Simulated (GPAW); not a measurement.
## Hf(0001): dipole along the normal against field, fitted and tested on a withheld row

System: Hf(0001), 7 Hf in the cell. Cell as run: a = 3.200, b = 3.200, c = 31.187 Å, angles 90.0, 90.0, 60.0°, 7 atoms. From the study “A 7-layer slab of Hf(0001) in an electric field”.

Method: GPAW, PAW setups; slab in vacuum, relaxation; induced dipole against applied field (GPAW 26.7.0). Settings shared by all rows: cutoff 400 eV. The in-plane lattice was kept as typed, which isn't the functional's own and leaves some strain; spin-orbit coupling and temperature are left out.

The table, with one value held back:

```csv
field (V/Å),dipole along the normal (e·Å)
-0.2,-0.1933
-0.1,-0.0959
-0.05,-0.0472
0,0.0006
0.05,0.0502
0.1,0.0989
0.2,?
0.3,0.2937
```

Q: Choose a law, fit it, and give the withheld dipole along the normal (field = 0.2 V/Å).

**Law.** In a weak field the induced dipole is proportional to the field, so the points should lie on a straight line whose intercept is the permanent dipole. In symbols, p = c0 + c1 F, with dipole along the normal in e·Å.

**Fit.** Least squares on 7 rows: the means are 0.0142857 for F and 0.0152857 for the value; the sums about the means are Sxx = 0.153571 and Sxy = 0.149591. So c1 = Sxy/Sxx = 0.974084 and c0 = 0.0152857 − c1 × 0.0142857 = 0.0013702.

```csv
field (V/Å),computed,fit,computed − fit
-0.2,-0.1933,-0.19345,0.00015
-0.1,-0.0959,-0.09604,0.00014
-0.05,-0.0472,-0.04733,0.00013
0,0.0006,0.00137,-0.00077
0.05,0.0502,0.05007,0.00013
0.1,0.0989,0.09878,0.00012
0.3,0.2937,0.29360,0.00010
```

The slope, 0.974 e Å²/V, is the response of the cell; times 14.40 eV Å it is a polarisability volume α of 14 Å³. Over the cell's area of 8.868 Å², 4πα/A = 19.9 Å, which in a slab model is d (1 − 1/ε).

**Prediction.** At field = 0.2 V/Å the law predicts 0.19619 e·Å. The computed value is 0.1963 e·Å, 0.00011 above the prediction (0.1 % of it). The row lies between fitted rows, so this is an interpolation. The miss is smaller than the rms residual of the fit, 0.00031.

Measured cost of this study's runs, whether or not they are used above (GPAW, whole script, PBE, Hf, 7 atoms, k-mesh 11×11, cutoff 400 eV): 8 runs, 3 to 12 min each, on 1 thread of Intel Xeon Platinum 8488C (Sapphire Rapids), shared host.

[Logs are printed without paths, hosts, clocks, repeated set-up lines and the standing remarks that a program may print on its own settings, such as how far it seeks lower states.]

[Hosts, paths, dates, database ids (printed as entryN), source tags and the programs' standing remarks are cut or masked in the printed files.]
